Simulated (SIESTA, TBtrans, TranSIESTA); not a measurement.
# Green-function transport: CO in line between two Pb chains (relaxed at zero bias, lead layers held), part 3 of 5

Aim: the current through CO in line between two Pb chains (relaxed at zero bias, lead layers held) as the bias grows, with the potential solved under bias. The current runs along the third cell vector; the first and last atoms are layers of the leads.

SIESTA 5.4.2, TranSIESTA 5.4.2 and TBtrans 5.4.2; PBE, numerical atomic orbitals (DZP), PseudoDojo norm-conserving files converted to PSML; Green functions with half-infinite leads (the session's first sound run).

So far. Step 3 (The electrode): SIESTA lists orbital radii in bohr. The longest on the lead's atoms, 7.64 bohr, is 4.04 Å, so two such orbitals overlap up to 8.09 Å; the nearest atoms of layers two apart are 11.60 Å apart. The projectors of the pseudopotentials let the Hamiltonian reach a little farther than the overlap. Step 4 (The junction at zero bias, case first run): The open region is not held to a fixed charge; it ends 0.060 electron over neutrality, which can shift levels.

**5. T(E) at 0 V, case first run**

This step: PBE, numerical atomic orbitals (DZP), PseudoDojo norm-conserving files converted to PSML; open system by non-equilibrium Green functions (TBtrans 5.4.2).

T(E) comes from the Green function of the saved Hamiltonian with both leads attached, energy by energy.

TBT.fdf

```
TS.Voltage 0 eV
%block TBT.k
  1 0 0 0.0
  0 1 0 0.0
  0 0 1 0.0
%endblock TBT.k
%block TBT.Contour.line
  from -2.0125 eV to 2.0125 eV
  delta 0.025 eV
  method mid-rule
%endblock TBT.Contour.line
TBT.T.Bulk true
TBT.DOS.Gf true
TBT.T.Eig 3
TBT.Elecs.Eta 0.0001 eV
TBT.DOS.A true
TBT.Current.Orb true
%include DEV.fdf
```

Launch:

```
> OMP_NUM_THREADS=1 mpirun -n 4 tbtrans TBT.fdf > main.tbt0.out
```

What it wrote:

```text
[set-up: chosen lines alone; mixer, timer, moment and ruler lines and repeats of a warning are left out throughout]
                           *  WELCOME TO TBtrans  *
reinit: Reading from file TBT.fdf
reinit: System Label: DEV
tbt: Number of transport k-points = 1
tbt: Electronic temperature (reference)             =  300.0000 K
tbt: No applied bias
tbt:           >> Electrodes <<
tbt: >> Left
tbt:   Chemical shift                               =    0.000000 eV
tbt:   Electronic temperature                       =  300.000000 K
tbt:   Electrode self-energy imaginary Eta          =  0.1000E-03 eV
tbt: >> Right
tbt:   Chemical shift                               =    0.000000 eV
tbt:   Electronic temperature                       =  300.000000 K
tbt:   Electrode self-energy imaginary Eta          =  0.1000E-03 eV
ts:              >> TBtrans contour <<
 Left principal cell is perfect!
 Right principal cell is perfect!
Region (6): [A]-device
  [ 4 -- 9 ]
  [ 1 -- 3 ]
  [ 4 -- 5 ]
  [ 10 -- 12 ]
  [ 8 -- 9 ]
Region (3): [TRI] device region
tbt: [memory] sum of electrode and sparse: 877.047 kB
tbt: Estimated file size of DEV.TBT.nc: 4.676 MB
[...]
Currents (ensure entire Fermi function window):
Left -> Right, V [V] / I [A]:  0.00000     V /  0.00000     A
Left -> Right, V [V] / P [W]:  0.00000     V /  0.00000     W
```

The job ended after 1.4 s (4 MPI ranks of Arm Neoverse V2, shared host; peak memory 0.18 GiB).

Numbers from this step:

- transmission at the Fermi level: 1.117
- open channels of the lead: 2.999
- conductance: 1.115 G₀
- thermopower: -1.673 μV/K

One spin. Transmission against energy, zero at the Fermi level:

energy (eV), transmission and a bar:
```
   -2.000       0.02 
   -1.900       0.02 
   -1.800       0.03 
   -1.700       0.03 
   -1.600       0.04 
   -1.500       0.04 #
   -1.400       0.04 #
   -1.300       0.05 #
   -1.200       0.05 #
   -1.100       0.06 #
   -1.000       0.06 #
   -0.900       0.06 #
   -0.800       0.06 #
   -0.700       0.07 #
   -0.675       1.23 ##############################
   -0.600       1.07 ##########################
   -0.500       0.95 #######################
   -0.400       0.94 #######################
   -0.300       0.98 ########################
   -0.200       1.03 #########################
   -0.100       1.08 ##########################
    0.000       1.12 ###########################
    0.100       1.13 ############################
    0.200       1.12 ###########################
    0.300       1.09 ###########################
    0.400       1.05 ##########################
    0.500       0.99 ########################
    0.600       0.93 #######################
    0.700       0.87 #####################
    0.800       0.82 ####################
    0.900       0.77 ###################
    1.000       0.72 ##################
    1.100       0.69 #################
    1.200       0.66 ################
    1.300       0.63 ###############
    1.400       0.61 ###############
    1.500       0.60 ##############
    1.600       0.59 ##############
    1.700       0.58 ##############
    1.800       0.58 ##############
    1.900       0.58 ##############
    2.000       0.58 ##############
```

Mulliken DOS an atom, one spin over height of the atomic layer and energy from the Fermi level.

Ten even steps from '_' (0.01 states/eV) to '@' (1.60 states/eV), each cell a mean:
```
::....__::::
::....__::::
--....__::..
--....__::..
--....__--..
--....__--..
--....__--__
--....__==..
::::..__==..
::--::__==..
..--::__++::
..==::__++--
::++..__++==
++**..__**##
@@%%::__**%%
____________
____________
____________
____________
____________
____________
____________
```
Columns: height of the atomic layer (Å) from 10.0 to 21.3 (not evenly spaced); rows upwards: energy from the Fermi level (eV) from -2 to 2.

One spin. The open channels of the lead by energy, zero at the Fermi level:

energy (eV), open channels of the lead and a bar from the least value:
```
   -2.000       1.00 
   -1.900       1.00 
   -1.800       1.00 
   -1.700       1.00 
   -1.600       1.00 
   -1.500       1.00 
   -1.400       1.00 
   -1.300       1.00 
   -1.200       1.00 
   -1.100       1.00 
   -1.000       1.00 
   -0.900       1.00 
   -0.800       1.00 
   -0.700       1.00 
   -0.600       3.00 ##############################
   -0.500       3.00 ##############################
   -0.400       3.00 ##############################
   -0.300       3.00 ##############################
   -0.200       3.00 ##############################
   -0.100       3.00 ##############################
    0.000       3.00 ##############################
    0.100       3.00 ##############################
    0.200       3.00 ##############################
    0.300       3.00 ##############################
    0.400       3.00 ##############################
    0.500       3.00 ##############################
    0.600       3.00 ##############################
    0.700       3.00 ##############################
    0.800       3.00 ##############################
    0.900       3.00 ##############################
    1.000       3.00 ##############################
    1.100       3.00 ##############################
    1.200       3.00 ##############################
    1.300       3.00 ##############################
    1.400       3.00 ##############################
    1.500       3.00 ##############################
    1.600       3.00 ##############################
    1.700       3.00 ##############################
    1.800       3.00 ##############################
    1.900       3.00 ##############################
    2.000       3.00 ##############################
```

The density of states, device has structure finer than the step of the table below, so its rows give means over 0.2 eV, whole bins alone (the curve runs from -2 to 2 eV). Peaks (eV: height): -0.68: 8.58.

One spin; device region. The density of states, device by energy, zero at the Fermi level; means over each step:

```tsv
energy (eV)	density of states, device (states/eV)
-1.8	0.211
-1.6	0.245
-1.4	0.274
-1.2	0.298
-1.0	0.316
-0.8	0.513
-0.6	6.07
-0.4	4.07
-0.2	3.20
0.0	2.74
0.2	2.46
0.4	2.26
0.6	2.12
0.8	2.00
1.0	1.92
1.2	1.87
1.4	1.83
1.6	1.79
1.8	1.76
```

The eigenchannel transmission by energy, zero at the Fermi level:

```tsv
energy (eV)	channel 1	channel 2	channel 3
-2.000	0.0196	2.4e-14	0
-1.900	0.0239	2.5e-14	0
-1.800	0.0282	2.7e-14	0
-1.700	0.0324	2.9e-14	0
-1.600	0.0367	3.1e-14	2.3e-14
-1.500	0.0408	5.9e-14	5.9e-14
-1.400	0.0448	1.6e-13	1.6e-13
-1.300	0.0486	4.3e-13	4.3e-13
-1.200	0.0521	1.3e-12	1.3e-12
-1.100	0.0554	4.8e-12	4.8e-12
-1.000	0.0583	2.3e-11	2.3e-11
-0.900	0.0609	1.7e-10	1.7e-10
-0.800	0.0630	3.5e-9	3.5e-9
-0.700	0.0649	6.0e-4	6.0e-4
-0.600	0.500	0.500	0.0663
-0.500	0.443	0.443	0.0674
-0.400	0.438	0.438	0.0682
-0.300	0.455	0.455	0.0687
-0.200	0.481	0.481	0.0689
-0.100	0.506	0.506	0.0688
0.000	0.524	0.524	0.0686
0.100	0.532	0.532	0.0682
0.200	0.527	0.527	0.0676
0.300	0.512	0.512	0.0669
0.400	0.490	0.490	0.0661
0.500	0.463	0.463	0.0653
0.600	0.433	0.433	0.0644
0.700	0.405	0.405	0.0636
0.800	0.377	0.377	0.0627
0.900	0.353	0.353	0.0618
1.000	0.332	0.332	0.0610
1.100	0.313	0.313	0.0602
1.200	0.298	0.298	0.0595
1.300	0.287	0.287	0.0588
1.400	0.278	0.278	0.0582
1.500	0.271	0.271	0.0577
1.600	0.267	0.267	0.0573
1.700	0.264	0.264	0.0570
1.800	0.262	0.262	0.0567
1.900	0.261	0.261	0.0566
2.000	0.259	0.259	0.0565
```

The conductance is 1.11 G0. The largest eigenchannels at the Fermi level pass 0.52, 0.52 and 0.069. By hand: With G0 = 2e²/h = 77.48 µS, G = 1.11 × 77.48 µS = 86.4 µS, a resistance of 11.6 kΩ. Mott's formula S = −(π²k²T/3e) d ln T/dE has the factor 7.33 µV/K × eV at 300 K; T(−0.05 eV) = 1.102 and T(+0.05 eV) = 1.128 give a slope of 0.233 per eV and S ≈ -1.71 µV/K, against -1.67 from the full integral. The shot noise follows from the channels: F = ΣT(1 − T)/ΣT = 0.563 / 1.12 = 0.50.

**6. Self-consistent junction under bias, bias 0.25 V**

This step: PBE, numerical atomic orbitals (DZP), PseudoDojo norm-conserving files converted to PSML; open system by non-equilibrium Green functions (TranSIESTA 5.4.2).

The lower lead's level is set to +0.125 eV and the upper one's to -0.125 eV. The run starts from the density of the voltage before, since a large jump in bias often fails to converge.

DEV.fdf

```
SystemLabel DEV
NumberOfAtoms 12
NumberOfSpecies 3
%block ChemicalSpeciesLabel
  1 82 Pb
  2 6 C
  3 8 O
%endblock ChemicalSpeciesLabel
LatticeConstant 1.0 Ang
%block LatticeVectors
  9.000000 0.000000 0.000000
  0.000000 9.000000 0.000000
  0.000000 0.000000 31.290300
%endblock LatticeVectors
AtomicCoordinatesFormat Ang
%block AtomicCoordinatesAndAtomicSpecies
  4.500000 4.500000 1.450000 1
  4.500000 4.500000 4.350000 1
  4.500000 4.500000 7.250000 1
  4.500000 4.500000 10.042109 1
  4.500000 4.500000 12.820697 1
  4.500000 4.500000 14.978481 2
  4.500000 4.500000 16.174334 3
  4.500000 4.500000 18.578396 1
  4.500000 4.500000 21.320671 1
  4.500000 4.500000 24.040300 1
  4.500000 4.500000 26.940300 1
  4.500000 4.500000 29.840300 1
%endblock AtomicCoordinatesAndAtomicSpecies
XC.Functional GGA
XC.Authors PBE
PAO.BasisSize DZP
PAO.EnergyShift 0.01 Ry
PAO.SplitNorm 0.15
Mesh.Cutoff 300 Ry
ElectronicTemperature 300 K
Spin non-polarized
MaxSCFIterations 120
SCF.MustConverge true
SCF.DM.Tolerance 0.002
SCF.H.Tolerance 0.03 eV
TS.SCF.DM.Tolerance 0.0001
TS.SCF.H.Tolerance 3.675e-04 Ry
SCF.Mixer.Method Pulay
SCF.Mixer.Weight 0.1
SCF.Mixer.History 4
WriteMullikenPop 1
%block kgrid.MonkhorstPack
  1 0 0 0.0
  0 1 0 0.0
  0 0 5 0.0
%endblock kgrid.MonkhorstPack
%block TS.Elecs
  Left
  Right
%endblock TS.Elecs
%block TS.Elec.Left
  HS ELEC.TSHS
  DM-init bulk
  chemical-potential Left
  semi-inf-direction -A3
  electrode-position 1
  bulk true
  Eta 0.0001 eV
  Out-of-core true
  tbt.Out-of-core false
%endblock TS.Elec.Left
%block TS.Elec.Right
  HS ELEC.TSHS
  DM-init bulk
  chemical-potential Right
  semi-inf-direction +A3
  electrode-position end -1
  bulk true
  Eta 0.0001 eV
  Out-of-core true
  tbt.Out-of-core false
%endblock TS.Elec.Right
%block TS.ChemPots
  Left
  Right
%endblock TS.ChemPots
%block TS.ChemPot.Left
  mu V/2
  contour.eq
    begin
      C-Left
      T-Left
    end
%endblock TS.ChemPot.Left
%block TS.Contour.C-Left
  part circle
  from -40.0 eV + V/2 to -10 kT + V/2
  points 25
  method g-legendre
%endblock TS.Contour.C-Left
%block TS.Contour.T-Left
  part tail
  from prev to inf
  points 10
  method g-fermi
%endblock TS.Contour.T-Left
%block TS.ChemPot.Right
  mu -V/2
  contour.eq
    begin
      C-Right
      T-Right
    end
%endblock TS.ChemPot.Right
%block TS.Contour.C-Right
  part circle
  from -40.0 eV - V/2 to -10 kT - V/2
  points 25
  method g-legendre
%endblock TS.Contour.C-Right
%block TS.Contour.T-Right
  part tail
  from prev to inf
  points 10
  method g-fermi
%endblock TS.Contour.T-Right
TS.Elecs.Neglect.Principal true
TS.Contours.Eq.Pole 2.5 eV
%block TS.Contours.nEq
  neq
%endblock TS.Contours.nEq
%block TS.Contour.nEq.neq
  part line
  from -|V|/2 - 5 kT to |V|/2 + 5 kT
  delta 0.02 eV
  method mid-rule
%endblock TS.Contour.nEq.neq
SaveElectrostaticPotential true
DM.UseSaveDM true
SolutionMethod transiesta
TS.Voltage 0.25 eV
TS.SCF.dQ.Converge false
TS.Contours.nEq.Eta 0.005 eV
```

Launch:

```
> OMP_NUM_THREADS=1 mpirun -n 4 siesta DEV.fdf > main.scf0.25.out
```

What it wrote:

```text
[set-up: chosen lines alone; mixer, timer, moment and ruler lines and repeats of a warning are left out throughout]
                           *  WELCOME TO SIESTA  *
reinit: Reading from file DEV.fdf
reinit: System Label: DEV
Semicore shell(s) with 10 electrons included in the valence for Pb
# WARNING: This information might be incomplete!
siesta: System type = chain
initatomlists: Number of atoms, orbitals, and projectors:     12   206   201
redata: Spin configuration                          = none
redata: Mesh Cutoff                                 =   300.0000 Ry
redata: Max. number of SCF Iter                     =      120
Total number of electrons:   150.000000
siesta: k-grid: Number of k-points = 3
ts: Voltage                                         =    0.2500 Volts
ts: Electronic temperature                          =  300.000000 K
ts: Solution method                                 =    BTD
ts:           >> Electrodes <<
ts: >> Left
ts:   Semi-infinite direction for electrode         = negative wrt. E3
ts:   Chemical shift                                =    0.125000 eV
ts:   Electronic temperature                        =  300.000000 K
ts:   Bulk H, S in electrode region                 =    T
ts: >> Right
ts:   Semi-infinite direction for electrode         = positive wrt. E3
ts:   Chemical shift                                =   -0.125000 eV
ts:   Electronic temperature                        =  300.000000 K
ts:   Bulk H, S in electrode region                 =    T
ts:            >> Residual contour <<
ts:    Number of poles                              =   16
ts:    Number of poles                              =   16
ts:          >> Equilibrium contour <<
ts:         >> non-Equilibrium contour <<
 Left principal cell is perfect!
 Right principal cell is perfect!
Attempting to read DM, EDM from TSDE file... Succeeded...
                     *  WELCOME TO TRANSIESTA  *
InitMesh: MESH = 96 x 96 x 360 = 3317760
InitMesh: Mesh cutoff (required, used) =   300.000   314.456 Ry
[...]
transiesta: Charge distribution, target =    150.00000
Total charge                  [Q]  :    150.06029
Device                        [D]  :     65.10249
Left                          [E1] :    41.09256
Left                 / device [C1] :     0.91512
Right                         [E2] :    41.09256
Right                / device [C2] :     0.95012
Other                         [O]  :      0.90744
Excess charge                [dQ]  :  6.02876E-02
ts-q:         D        E1        C1        E2        C2         dQ
ts-q:    65.045    41.093     0.939    41.093     0.936  0.123E-01
[...]
iscf     Eharris(eV)        E_KS(eV)     FreeEng(eV)     dDmax    Ef(eV) dHmax(eV)
ts-scf:    1   -23022.292537   -23022.947362   -23022.947362  0.048565 -3.815646  1.485660
ts-q:    65.194    41.093     0.876    41.093     0.995  0.157E+00
ts-scf:    2   -23023.308040   -23023.579535   -23023.579535  0.074251 -3.815646  2.402488
ts-q:    65.043    41.093     0.914    41.093     0.958  0.767E-02
ts-scf:    3   -23022.382801   -23023.169401   -23023.169401  0.046313 -3.815646  0.633229
ts-q:    65.128    41.093     0.916    41.093     0.959  0.954E-01
ts-scf:    4   -23023.920074   -23023.552767   -23023.552767  0.010186 -3.815646  0.240527
ts-q:    65.103    41.093     0.912    41.093     0.958  0.650E-01
ts-scf:    5   -23023.201628   -23023.377949   -23023.377949  0.004589 -3.815646  0.085936
ts-q:    65.097    41.093     0.910    41.093     0.958  0.586E-01
ts-scf:    6   -23023.314661   -23023.346563   -23023.346563  0.002034 -3.815646  0.028294
ts-q:    65.098    41.093     0.909    41.093     0.959  0.587E-01
ts-scf:    7   -23023.341818   -23023.344140   -23023.344140  0.002139 -3.815646  0.018284
ts-q:    65.099    41.093     0.909    41.093     0.959  0.592E-01
ts-scf:    8   -23023.343033   -23023.343673   -23023.343673  0.000736 -3.815646  0.012764
ts-q:    65.098    41.093     0.908    41.093     0.960  0.589E-01
ts-scf:    9   -23023.344433   -23023.344021   -23023.344021  0.000587 -3.815646  0.007320
ts-q:    65.098    41.093     0.908    41.093     0.960  0.592E-01
ts-scf:   10   -23023.345662   -23023.344835   -23023.344835  0.000107 -3.815646  0.005283
ts-q:    65.098    41.093     0.908    41.093     0.960  0.590E-01
ts-scf:   11   -23023.341572   -23023.343211   -23023.343211  0.000115 -3.815646  0.004657
ts-q:    65.099    41.093     0.908    41.093     0.960  0.593E-01
ts-scf:   12   -23023.345481   -23023.344341   -23023.344341  0.000261 -3.815646  0.004233
ts-q:    65.099    41.093     0.908    41.093     0.960  0.593E-01
ts-scf:   13   -23023.341306   -23023.342826   -23023.342826  0.000224 -3.815646  0.002076
ts-q:    65.099    41.093     0.908    41.093     0.960  0.592E-01
ts-scf:   14   -23023.343024   -23023.342930   -23023.342930  0.000063 -3.815646  0.001944
SCF Convergence by DM+H criterion
max |DM_out - DM_in|         :     0.0000632256
max |H_out - H_in|      (eV) :     0.0019438345
     Q(TS) - Q(dev)          :     0.0592431702
SCF cycle converged after 14 iterations
[...]
siesta: E_KS(eV) =           -19738.5862
[...]
Max    0.832979    constrained
[...]
Max    0.832979    constrained
[...]
transiesta: Charge distribution, target =    150.00000
Total charge                  [Q]  :    150.05924
Device                        [D]  :     65.09877
Left                          [E1] :    41.09256
Left                 / device [C1] :     0.90795
Right                         [E2] :    41.09256
Right                / device [C2] :     0.95996
Other                         [O]  :      0.90744
Excess charge                [dQ]  :  5.92432E-02
[...]
siesta: Final energy (eV):
siesta:  Band Struct. =   -2525.355534
siesta:       Kinetic =    9799.700610
siesta:       Hartree =   12675.350423
siesta:         Edftu =       0.000000
siesta:       Eso     =       0.000000
siesta:    Ext. field =       0.000000
siesta:         Exch. =   -5248.398240
siesta:         Corr. =    -352.244843
siesta:     Bulk bias =       0.000000
siesta:   Exch.-corr. =   -5600.643082
siesta:  Ion-electron =  -34409.389901
siesta:       Ion-ion =   -2203.604295
siesta:       Ekinion =       0.000000
siesta: D3 dispersion =       0.000000
siesta:         Total =  -19738.586246
ts:         E-dN  =       0.456476
ts:     Band Stru =   -1109.597443
ts:       Kinetic =    4166.630629
ts:      Ion-elec =  -32061.076605
ts:         Total =  -23023.342930
siesta:         Fermi =      -3.815646
siesta: Atomic forces (eV/Ang):
siesta:      1    0.000000    0.000000   -0.117575
siesta:      2   -0.000000   -0.000000   -0.279703
siesta:      3   -0.000000    0.000000    0.006195
siesta:      4    0.000000    0.000000   -0.674439
siesta:      5   -0.000000    0.000000   -0.171152
siesta:      6   -0.000000    0.000000    0.334422
siesta:      7    0.000000    0.000000   -0.180740
siesta:      8   -0.000000    0.000000    0.032408
siesta:      9   -0.000000    0.000000    0.832979
siesta:     10    0.000000   -0.000000   -0.062043
siesta:     11    0.000000   -0.000000    0.324375
siesta:     12    0.000000    0.000000   -0.087835
siesta: ----------------------------------------
siesta:    Tot    0.000000    0.000000   -0.043108
[...]
WARNING: BASIS_ENTHALPY and BASIS_HARRIS_ENTHALPY files are deprecated. They will be removed in future releases.
[...]
Mulliken Atomic Populations:
Atom #   charge [q] valence [e]  Species
     1    -0.000000   14.000000  Pb
     2     0.002530   13.997470  Pb
     3    -0.002783   14.002783  Pb
     4    -0.090773   14.090773  Pb
     5     0.038869   13.961131  Pb
     6    -0.237269    4.237269  C
     7     0.213004    5.786996  O
     8     0.179923   13.820077  Pb
     9    -0.136485   14.136485  Pb
    10    -0.029497   14.029497  Pb
    11     0.003237   13.996763  Pb
    12     0.000000   14.000000  Pb
--------------------
 Total    -0.059243
[...]
dhscf: Vacuum level (max, mean) =    0.146753    0.020658 eV
[...]
Job completed
Job completed
```

Wall time 16 s (4 MPI ranks); peak memory 1.2 GiB.

Numbers from this step:

| Property | Result |
| --- | --- |
| excess charge of the open region | 0.0592 e |

Electrostatic, mean over the points within 1.5 Å of the atoms' projections. The potential energy less that at 0 V, bias 0.25 V by z:

```tsv
z (Å)	potential energy less that at 0 V, bias 0.25 V (eV)
0	0.125
2	0.117
4	0.110
6	0.109
8	0.129
10	0.0337
12	0.0677
14	0.0837
16	0.0318
18	-0.104
20	-0.102
22	-0.0867
24	-0.121
26	-0.109
28	-0.113
30	-0.120
```

The open region is not held to a fixed charge; it ends 0.059 electron over neutrality, which can shift levels. Over a third of the bias falls in the electrode layers or within 2 Å of them; a longer scattering region was not tried.

[end of part 3 of 5]

[Logs are printed without paths, hosts, clocks, repeated set-up lines and the standing remarks that a program may print on its own settings, such as how far it seeks lower states.]

[Hosts, paths, dates, database ids (printed as entryN), source tags and the programs' standing remarks are cut or masked in the printed files.]

[The hand estimate by Mott's formula is printed only where it lies within 25 % of the full integral.]
